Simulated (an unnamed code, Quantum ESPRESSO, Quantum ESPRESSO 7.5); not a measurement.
# Evanescent states of CsCl, caesium chloride type, lattice constant set to 3.972 Å

How good a tunnel barrier is CsCl, caesium chloride type, lattice constant set to 3.972 Å?

Program: Quantum ESPRESSO 7.5. Level of theory: plane-wave DFT, LDA, GBRV ultrasoft pseudopotentials (cross-check by the unnamed code with PAW datasets). Results are calculated unless marked as measured.

The structure was built from a prototype and need not be the compound's stable phase.

## Step 1: Starting point

The structure is cubic, space group Pm-3m (No. 221). Conventional cell: a = 3.972 Å, b = 3.972 Å, c = 3.972 Å, α = 90.00°, β = 90.00°, γ = 90.00°. Cs has 8 Cl at 3.44 Å nearest. Nearest to Cl lie 8 Cs at 3.44 Å. Farther neighbours and most contacts between anions are not listed.

## Step 2: Self-consistent run

pwcond needs a cell whose third axis lies along the current and stands perpendicular to the other two.

Input file scf.in:

```
&control
  prefix = 'scf'
  outdir = './out'
  pseudo_dir = './pseudo'
  calculation = 'scf'
  tprnfor = .true.
/
&system
  ibrav = 0
  nat = 2
  ntyp = 2
  ecutwfc = 40
  ecutrho = 200
  occupations = 'fixed'
  nbnd = 12
/
&electrons
  conv_thr = 1e-09
  mixing_beta = 0.6
  electron_maxstep = 120
/
ATOMIC_SPECIES
  Cs  132.9055  cs_lda_v1.uspp.F.UPF
  Cl  35.4500  cl_lda_v1.4.uspp.F.UPF
CELL_PARAMETERS angstrom
  3.97200000000000 0.00000000000000 0.00000000000000
  0.00000000000000 3.97200000000000 0.00000000000000
  0.00000000000000 0.00000000000000 3.97200000000000
ATOMIC_POSITIONS crystal
  Cs  0.000000000000 0.000000000000 0.000000000000
  Cl  0.500000000000 0.500000000000 0.500000000000
K_POINTS automatic
  6 6 6 0 0 0
```

Started as:

```
OMP_NUM_THREADS=1 mpirun -n 2 pw.x -nk 2 -in scf.in > scf.out
```

Then come: complex bands with pwcond.x; complex bands with pwcond.x, with epsproj = 0.001; complex band structure, with ewind, epsproj = [0.1, 0.1]; the same in the unnamed code; the arithmetic. Settings of the main run: cutoff 40 Ry, fixed occupations, nbnd 12, SCF threshold 1.00e-9 Ry, gbrv-lda-1.5 potentials, 6×6×6 k-mesh, mpi ranks 2, pools 2, omp threads 1.

**Question.** What will these runs give for the smallest κ at mid-gap among the four k points, at the zone centre; peak of the smallest κ in the stop band at the zone centre; and peak at the zone centre by the unnamed code?

With a gap of 5.00 eV on the mesh, the smallest κ at mid-gap among the four k points, at the zone centre is 0.354 Å⁻¹ (LDA, GBRV ultrasoft). For a barrier with the Fermi level at mid-gap the slowest state found, at the zone centre, loses a factor of ten in probability every 3.3 Å or so. Stop bands away from the zone centre are mostly wider than the gap, so their peaks can lie above the conduction bottom.

| Quantity | Value |
| --- | --- |
| smallest κ at mid-gap among the four k points, at the zone centre | 0.354 Å⁻¹ |
| peak of the smallest κ in the stop band at the zone centre | 0.354 Å⁻¹ |
| peak of the smallest κ in the stop band at (1/2, 0) | 0.573 Å⁻¹ |
| peak of the smallest κ in the stop band at (1/2, 1/2) | 0.381 Å⁻¹ |
| peak of the smallest κ in the stop band at (1/4, 0) | 0.489 Å⁻¹ |
| energy of the peak at the zone centre, over the highest filled level | 2.40 eV |
| peak at the zone centre by the unnamed code | 0.354 Å⁻¹ |

At the zone centre pwcond's peak is 0.354 and the unnamed code's 0.354 1/Å, 0 % apart. A semilocal gap is too small, often by a third to a half and by more in narrow-gap crystals, so real barriers decay faster. Spin-orbit coupling is left out; depending on the atoms that carry the levels of interest, it can split and shift them by tens to hundreds of meV.

Wall times in the study that this comes from, which may hold more runs than are used here (LDA, CsCl, 2 atoms), on shared hosts:

| program | run | k-mesh | cutoff | hardware | runs | wall time |
| --- | --- | --- | --- | --- | --- | --- |
| unnamed code | SCF and transmission | 6×6×6 | 420 eV | 2 threads of Intel Xeon Platinum 8259CL at 2.50GHz (Skylake/Cascade Lake) | 1 | 20 s |

Each time is that of one step. Some steps read the files of earlier runs, which need not all be listed here.

[Logs are printed without paths, hosts, clocks, repeated set-up lines and the standing remarks that a program may print on its own settings, such as how far it seeks lower states.]

[Hosts, paths, dates, database ids (printed as entryN), source tags and the programs' standing remarks are cut or masked in the printed files.]

[Maps of the electrostatic potential energy from the unnamed code leave out the sawtooth potential of an applied field or a dipole correction, so their vacuum need not be flat; planar profiles and work functions include it.]
